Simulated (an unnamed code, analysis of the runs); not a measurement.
# Scatterers in a linear Ti chain, part 5 of 7

Which defect blocks the current most, and in which spin?

unnamed code; DFT PBE, plane waves, PAW; relaxation of a chain's period (the session's first sound run).

So far, conductance of the junction (G₀): step 4 (the open system, 12 atoms, defect one atom moved sideways, not relaxed) 1.88; step 7 (the open system, 13 atoms, defect H placed at the side, bridge site) 0.608.

### 8. Landauer integrals, 13 atoms

This step: Landauer integrals over the computed T(E), interpolated linearly between its energies (analysis of the runs above).

This step gave:

```yaml
conductance_at_300_k_interpolated_from_t_e: 0.6084 G₀
thermopower_at_300_k: -2.340 μV/K
lorenz_number_over_l0: 1.005
spin_polarisation_of_the_transmission: 56.84 %
```

T(E) held rigid; rough near sharp steps of T(E). Conductance at 300 K against shift of the leads' level:

| shift of the leads' level (eV) | conductance at 300 K (G₀) |
| --- | --- |
| -1.65 | 0.554 |
| -1.55 | 0.591 |
| -1.45 | 0.512 |
| -1.40 | 0.569 |
| -1.30 | 0.717 |
| -1.20 | 0.816 |
| -1.10 | 0.783 |
| -1.05 | 0.763 |
| -0.95 | 0.689 |
| -0.85 | 0.764 |
| -0.75 | 0.838 |
| -0.65 | 0.627 |
| -0.60 | 0.614 |
| -0.50 | 0.636 |
| -0.40 | 0.586 |
| -0.30 | 0.591 |
| -0.20 | 0.592 |
| -0.15 | 0.593 |
| -0.05 | 0.601 |
| 0.05 | 0.620 |
| 0.15 | 0.637 |
| 0.20 | 0.657 |
| 0.30 | 0.662 |
| 0.40 | 0.850 |
| 0.50 | 0.959 |
| 0.60 | 0.876 |
| 0.65 | 0.783 |
| 0.75 | 0.641 |
| 0.85 | 0.618 |
| 0.95 | 0.764 |
| 1.05 | 0.807 |
| 1.10 | 0.810 |
| 1.20 | 0.807 |
| 1.30 | 0.886 |
| 1.40 | 0.860 |
| 1.45 | 0.780 |
| 1.55 | 0.819 |
| 1.65 | 0.858 |

T(E) held rigid; rough near sharp steps of T(E). Thermopower at 300 K against shift of the leads' level:

| shift of the leads' level (eV) | thermopower at 300 K (μV/K) |
| --- | --- |
| -1.65 | -25.7 |
| -1.55 | 17.6 |
| -1.40 | -13.9 |
| -1.30 | -19.8 |
| -1.20 | -0.274 |
| -1.10 | 3.93 |
| -0.95 | 2.09 |
| -0.85 | -11.4 |
| -0.75 | 6.38 |
| -0.65 | 16.3 |
| -0.50 | 10.3 |
| -0.40 | 0.0169 |
| -0.30 | -0.325 |
| -0.15 | -0.457 |
| -0.05 | -1.48 |
| 0.05 | -2.34 |
| 0.15 | -3.50 |
| 0.30 | -7.07 |
| 0.40 | -13.8 |
| 0.50 | -3.91 |
| 0.65 | 16.8 |
| 0.75 | 8.88 |
| 0.85 | -5.34 |
| 0.95 | -14.4 |
| 1.10 | -2.59 |
| 1.20 | -0.714 |
| 1.30 | -4.19 |
| 1.40 | 8.76 |
| 1.55 | -3.16 |
| 1.65 | -5.98 |

The two levels move by half the bias each and T(E) is held rigid. The current from the zero-bias T(E) by bias:

| bias (V) | current from the zero-bias T(E) (μA) |
| --- | --- |
| 0.000 | 0 |
| 0.100 | 4.72 |
| 0.200 | 9.45 |
| 0.300 | 14.2 |
| 0.400 | 19.0 |
| 0.500 | 23.9 |
| 0.600 | 28.7 |
| 0.700 | 33.7 |
| 0.800 | 39.0 |
| 0.900 | 44.7 |
| 1.000 | 50.7 |
| 1.100 | 57.0 |
| 1.200 | 63.0 |
| 1.300 | 68.6 |
| 1.400 | 74.1 |
| 1.500 | 79.8 |
| 1.600 | 85.4 |
| 1.700 | 90.9 |
| 1.800 | 96.2 |
| 1.900 | 102 |
| 2.000 | 108 |

The thermopower is -2.34 μV/K. The Lorenz ratio is 1.00, where the Wiedemann-Franz law gives 1. Moving the level by up to 0.1 eV either way gives -2.3 to -0.87 μV/K.

### 9. Relaxation of the scattering region, 12 atoms, defect one Ti replaced by Rh

This step: DFT PBE, plane waves, PAW; relaxation of a junction in a chain, ends held (unnamed code).

System of this step: linear Ti chain, one Ti replaced by Rh. The cell holds 12 atoms: 11 Ti and 1 Rh. Cell: a = 7.500 Å, b = 7.500 Å, c = 31.245 Å, α = 90.0°, β = 90.0°, γ = 90.0°. Regions: held atoms, 7 atoms (7 Ti); free atoms, 5 atoms (4 Ti and 1 Rh). Vacuum lies along a and b. The structure's axis is c.

5 atoms at the defect are free to relax, while 7 stay where the perfect chain has them, so that the ends still repeat as a lead.

File input.yaml:

```yaml
crystal:
  lattice:
    - [7.5, 0.0, 0.0]
    - [0.0, 7.5, 0.0]
    - [0.0, 0.0, 31.2448978395]
  atoms:
    - { symbol: Ti, position: [0.5, 0.5, 0.0], spin: 1.94 }
    - { symbol: Ti, position: [0.5, 0.5, 0.084197474], spin: 1.94 }
    - { symbol: Ti, position: [0.5, 0.5, 0.168394949], spin: 1.94 }
    - { symbol: Ti, position: [0.5, 0.5, 0.252592423], spin: 1.94 }
    - { symbol: Ti, position: [0.5, 0.5, 0.336789898], spin: 1.94 }
    - { symbol: Ti, position: [0.5, 0.5, 0.420987372], spin: 1.94 }
    - { symbol: Rh, position: [0.5, 0.5, 0.5], spin: 1.0 }
    - { symbol: Ti, position: [0.5, 0.5, 0.579012628], spin: 1.94 }
    - { symbol: Ti, position: [0.5, 0.5, 0.663210102], spin: 1.94 }
    - { symbol: Ti, position: [0.5, 0.5, 0.747407577], spin: 1.94 }
    - { symbol: Ti, position: [0.5, 0.5, 0.831605051], spin: 1.94 }
    - { symbol: Ti, position: [0.5, 0.5, 0.915802526], spin: 1.94 }
magnetization:
  spin_polarized: true
kpoints:
  mp_grid: { grid: [1, 1, 2] }
scf:
  occupations: { method: fermi_dirac, width: 0.05 }
hamiltonian:
  xc: pbe
relax:
  constraints: [{ sites: [0, 1, 2, 3, 9, 10, 11] }]
  f_tol: 0.03
  max_steps: 40
```

The run is started by

```console
dft run input.yaml --threads 4 --pin off --max-ram 8192MiB --backend cpu --events-out ev --progress --plain --runs-dir out
```

Numbers of over 12 decimals in the logs are rounded to 6 here.

What it wrote:

```text
[...]
Crystal: 12 atoms, lattice volume = 1757.526 Å³
Basis set: ecut = 420 eV, 34401 PW (Γ), exchange–correlation on 108×108×432 points (8 copies of the dense FFT grid, shifted against one another)
Bands: 103, of which v1, the nominal top of the filled ones, is band 75 counted from 1 (74 counted from 0)
Symmetry: 16 space group operations
[...]
k-points: 2
[...]
Starting moments: Σ|m| = 22.34 μB on 12 of 12 sites
[...]
SCF iter   1: F=—  HF=-33851.129567 eV  |F-HF|=—  |Δ(HF+E_count)|=         —  Δρ=1.18e-2 (↑1.10e-2 ↓1.18e-2)  dr2=1.89e1  dr2_m=2.80e-1  M=23.304 μB ∫|m|=23.316 μB  β_m=0.30  ethr=3.10e-3  ⟨swp⟩=7.8  Hψ=1489  notcnv=0
[...]
SCF iter  21: F=-33857.363337 eV  HF=-33857.363337 eV  |F-HF|=1.90e-7  |Δ(HF+E_count)|=   3.28e-6  Δρ=3.48e-6 (↑3.48e-6 ↓8.95e-7)  dr2=3.16e-7  dr2_m=5.58e-8  M=31.441 μB ∫|m|=32.662 μB  ethr=1.16e-9  ⟨swp⟩=1.5  Hψ=1296  notcnv=0
[...]
SCF 1 converged in 21 iterations: F = -33857.363337 eV  dr2 = 3.16e-7
[...]
relax step   1: F+E_penalty+E_count = -33857.36333718 eV  Δ(F+E_penalty+E_count) = +0.000e0 eV  max|allowed force component| = 1.436e0 eV/Å  Δτ_max = 0.0000 Å  (21 SCF iters, dr2 threshold 2.25e-5 eV, accepted)
[...]
SCF iter   7: F=-33857.831989 eV  HF=-33857.832005 eV  |F-HF|=1.64e-5  |Δ(HF+E_count)|=   8.07e-5  Δρ=3.28e-5 (↑3.28e-5 ↓1.48e-5)  dr2=4.56e-5  dr2_m=4.88e-6  M=31.262 μB ∫|m|=31.976 μB  ethr=6.29e-8  ⟨swp⟩=3.0  Hψ=1419  notcnv=0
the starting moments were not kept: 1 of 12 ended reversed and 11 kept their direction, counting a site from 0.1 μB. The largest reversed, site 6 (counted from 0, in the order of the report's site_moments_mub), started with +1.0 μB and closes at -3.0e-1 μB in its sphere.
SCF 2 converged in 7 iterations: F = -33857.831989 eV  dr2 = 4.56e-5
relax step   2: F+E_penalty+E_count = -33857.83198871 eV  Δ(F+E_penalty+E_count) = -4.687e-1 eV  max|allowed force component| = 3.951e-1 eV/Å  Δτ_max = 0.1884 Å  (7 SCF iters, dr2 threshold 1.00e-4 eV, accepted)
SCF iter   1: F=—  HF=-33857.814334 eV  |F-HF|=—  |Δ(HF+E_count)|=         —  Δρ=1.96e-3 (↑1.96e-3 ↓1.00e-3)  dr2=1.14e-1  dr2_m=2.85e-2  M=31.208 μB ∫|m|=31.819 μB  β_m=0.30  ethr=6.36e-4  ⟨swp⟩=4.2  Hψ=896  notcnv=0  defer=18
[...]
SCF iter   8: F=-33857.864154 eV  HF=-33857.864156 eV  |F-HF|=1.86e-6  |Δ(HF+E_count)|=   9.47e-6  Δρ=1.12e-5 (↑1.12e-5 ↓3.86e-6)  dr2=3.27e-6  dr2_m=6.86e-7  M=31.198 μB ∫|m|=31.780 μB  ethr=3.93e-9  ⟨swp⟩=2.5  Hψ=1329  notcnv=0
[...]
SCF 3 converged in 8 iterations: F = -33857.864154 eV  dr2 = 3.27e-6
relax step   3: F+E_penalty+E_count = -33857.86415398 eV  Δ(F+E_penalty+E_count) = -3.217e-2 eV  max|allowed force component| = 2.971e-1 eV/Å  Δτ_max = 0.0759 Å  (8 SCF iters, dr2 threshold 9.76e-6 eV, accepted)
[...]
relax step   4: F+E_penalty+E_count = -33857.87851106 eV  Δ(F+E_penalty+E_count) = -1.436e-2 eV  max|allowed force component| = 1.762e-1 eV/Å  Δτ_max = 0.0251 Å  (7 SCF iters, dr2 threshold 6.68e-6 eV, accepted)
[...]
relax step   5: F+E_penalty+E_count = -33857.90359455 eV  Δ(F+E_penalty+E_count) = -2.508e-2 eV  max|allowed force component| = 4.084e-1 eV/Å  Δτ_max = 0.1981 Å  (12 SCF iters, dr2 threshold 1.09e-5 eV, accepted)
[...]
relax step   6: F+E_penalty+E_count = -33857.91728784 eV  Δ(F+E_penalty+E_count) = -1.369e-2 eV  max|allowed force component| = 5.987e-2 eV/Å  Δτ_max = 0.0637 Å  (10 SCF iters, dr2 threshold 5.87e-5 eV, accepted)
SCF iter   1: F=—  HF=-33857.906920 eV  |F-HF|=—  |Δ(HF+E_count)|=         —  Δρ=1.08e-3 (↑1.08e-3 ↓4.45e-4)  dr2=4.41e-2  dr2_m=6.91e-3  M=31.265 μB ∫|m|=31.591 μB  β_m=0.30  ethr=6.48e-4  ⟨swp⟩=3.8  Hψ=774  notcnv=0  defer=18
[...]
SCF iter  13: F=-33857.919469 eV  HF=-33857.919469 eV  |F-HF|=7.51e-9  |Δ(HF+E_count)|=   1.99e-8  Δρ=5.87e-7 (↑5.87e-7 ↓2.09e-7)  dr2=1.22e-8  dr2_m=1.68e-9  M=31.238 μB ∫|m|=31.552 μB  ethr=2.59e-11  ⟨swp⟩=2.0  Hψ=1299  notcnv=0
[...]
SCF 7 converged in 13 iterations: F = -33857.919469 eV  dr2 = 1.22e-8
relax step   7: F+E_penalty+E_count = -33857.91946937 eV  Δ(F+E_penalty+E_count) = -2.182e-3 eV  max|allowed force component| = 1.584e-2 eV/Å  Δτ_max = 0.0460 Å  (13 SCF iters, accepted)
NSCF: frozen V_eff on 2 k-points
[...]
SCF converged after 13 iterations
Magnetization: 31.2383 μB (90.1191 up, 58.8809 down)
Absolute magnetization: 31.5524 μB (∫|ρ↑−ρ↓|, with the PAW one-centre terms)
[...]
Per-site moments (μB) at R_I (Å): [(1.939848, 1.085181), (1.940580, 1.085181), (1.922121, 1.085181), (1.933615, 1.085181), (1.813972, 0.997936), (1.321708, 0.927761), (-0.122477, 0.927761), (1.321708, 0.927761), (1.813972, 0.997936), (1.933615, 1.085181), (1.922121, 1.085181), (1.940580, 1.085181)]
Free energy (F): -33857.919469 eV
[...]
Internal energy: -33857.721135 eV  (E = F + TS)
E sigma→0 (E₀):  -33857.820302 eV
Entropy (-TS):   -0.198334 eV (-16.528 meV/atom)
Fermi energy:    -1.321219 eV
[...]
--- Forces (eV/Å), atoms counted from 1 ---
  atom   1  Ti     0.00000000     0.00000000     0.00000000
  atom   2  Ti     0.00000000     0.00000000    -0.02255519
  atom   3  Ti     0.00000000     0.00000000     0.46768457
  atom   4  Ti     0.00000000     0.00000000    -0.19522602
  atom   5  Ti     0.00000000    -0.00000000    -0.01367745
  atom   6  Ti    -0.00000000    -0.00000000    -0.01584040
  atom   7  Rh    -0.00000000     0.00000000     0.00000000
  atom   8  Ti    -0.00000000     0.00000000     0.01584040
  atom   9  Ti     0.00000000    -0.00000000     0.01367745
  atom  10  Ti     0.00000000     0.00000000     0.19522602
  atom  11  Ti    -0.00000000    -0.00000000    -0.46768457
  atom  12  Ti     0.00000000    -0.00000000     0.02255519
  max |Σ_I F_I| component: 1.73e-17 eV/Å
--- Band table (eV) ---
  k-point 0 ↑: bands = [... 71 lower, -2.0759, -2.0759, -1.9276, -1.8175, -1.8175, -1.7210, -1.6926, -1.6636, ... 24 higher]
  k-point 1 ↑: bands = [... 71 lower, -2.1821, -1.9433, -1.9310, -1.8020, -1.7693, -1.7693, -1.7352, -1.7244, ... 24 higher]
  k-point 0 ↓: bands = [... 71 lower, -0.4786, -0.2820, -0.2820, -0.2057, -0.1751, -0.0826, -0.0826, -0.0114, ... 24 higher]
  k-point 1 ↓: bands = [... 71 lower, -0.4690, -0.3827, -0.3827, -0.2702, -0.2211, -0.0153, 0.0075, 0.0223, ... 24 higher]
--- Relaxed structure (7 steps of the walk, 7 accepted, 0 SCFs on fresh bases) ---
  F+E_penalty+E_count = -33857.91946937 eV   max|allowed force component| = 1.584e-2 eV/Å
  atoms:
    - { symbol: Ti, position: [0.5, 0.5, 0.0] }
    - { symbol: Ti, position: [0.5, 0.5, 0.084197474] }
    - { symbol: Ti, position: [0.5, 0.5, 0.168394949] }
    - { symbol: Ti, position: [0.5, 0.5, 0.252592423] }
    - { symbol: Ti, position: [0.5, 0.5, 0.350588] }
    - { symbol: Ti, position: [0.5, 0.5, 0.428016] }
    - { symbol: Rh, position: [0.5, 0.5, 0.5] }
    - { symbol: Ti, position: [0.5, 0.5, 0.571984] }
    - { symbol: Ti, position: [0.5, 0.5, 0.649412] }
    - { symbol: Ti, position: [0.5, 0.5, 0.747407577] }
    - { symbol: Ti, position: [0.5, 0.5, 0.831605051] }
    - { symbol: Ti, position: [0.5, 0.5, 0.915802526] }
```

Elapsed: 1.7 min, on 4 threads of Intel Xeon Platinum 8488C (Sapphire Rapids), shared host; peak memory 3.5 GiB; 5.9 min of CPU time.

The steps of the relaxation:

| step | energy less that of the first step (eV) | largest force component (eV/Å) |
| --- | --- | --- |
| 1 | 0.0000 | 1.4362 |
| 2 | -0.4687 | 0.3951 |
| 3 | -0.5008 | 0.2971 |
| 4 | -0.5152 | 0.1762 |
| 5 | -0.5403 | 0.4084 |
| 6 | -0.5540 | 0.0599 |
| 7 | -0.5561 | 0.0158 |

The run keeps the 16 symmetry operations that it works with, so distortions that break them were not tested.

The atoms that moved most (Å):

| atom | dx | dy | dz | length |
| --- | --- | --- | --- | --- |
| Ti9 | 0.000 | 0.000 | -0.431 | 0.431 |
| Ti5 | 0.000 | 0.000 | 0.431 | 0.431 |
| Ti6 | 0.000 | 0.000 | 0.220 | 0.220 |
| Ti8 | 0.000 | 0.000 | -0.220 | 0.220 |

The relaxed structure:

```cif
data_structure
_symmetry_space_group_name_H-M 'P 1'
_symmetry_Int_Tables_number 1
_cell_length_a 7.5000
_cell_length_b 7.5000
_cell_length_c 31.2449
_cell_angle_alpha 90.000
_cell_angle_beta 90.000
_cell_angle_gamma 90.000
_cell_volume 1757.53
loop_
_atom_site_label
_atom_site_type_symbol
_atom_site_fract_x
_atom_site_fract_y
_atom_site_fract_z
_atom_site_occupancy
Ti1 Ti 0.50000 0.50000 0.00000 1
Ti2 Ti 0.50000 0.50000 0.08420 1
Ti3 Ti 0.50000 0.50000 0.16839 1
Ti4 Ti 0.50000 0.50000 0.25259 1
Ti5 Ti 0.50000 0.50000 0.35059 1
Ti6 Ti 0.50000 0.50000 0.42802 1
Rh7 Rh 0.50000 0.50000 0.50000 1
Ti8 Ti 0.50000 0.50000 0.57198 1
Ti9 Ti 0.50000 0.50000 0.64941 1
Ti10 Ti 0.50000 0.50000 0.74741 1
Ti11 Ti 0.50000 0.50000 0.83161 1
Ti12 Ti 0.50000 0.50000 0.91580 1
```

Numbers from this step:

- energy at zero smearing: -33857.8203 eV
- total moment: 31.24 μB
- absolute moment: 31.55 μB

Site moment by atom:

| atom | site moment (μB) |
| --- | --- |
| Ti1 | 1.94 |
| Ti2 | 1.94 |
| Ti3 | 1.92 |
| Ti4 | 1.93 |
| Ti5 | 1.81 |
| Ti6 | 1.32 |
| Rh7 | -0.12 |
| Ti8 | 1.32 |
| Ti9 | 1.81 |
| Ti10 | 1.93 |
| Ti11 | 1.92 |
| Ti12 | 1.94 |

The largest force component on a free atom ends at 0.016 eV/Å, under the limit of 0.03. Rh ends nearest to Ti at 2.25 Å and Ti at 2.25 Å; its sphere holds -0.12 μB.

(Continued in part 6 of 7.)

[Logs are printed without paths, hosts, clocks, repeated set-up lines and the standing remarks that a program may print on its own settings, such as how far it seeks lower states.]

[Hosts, paths, dates, database ids (printed as entryN), source tags and the programs' standing remarks are cut or masked in the printed files.]
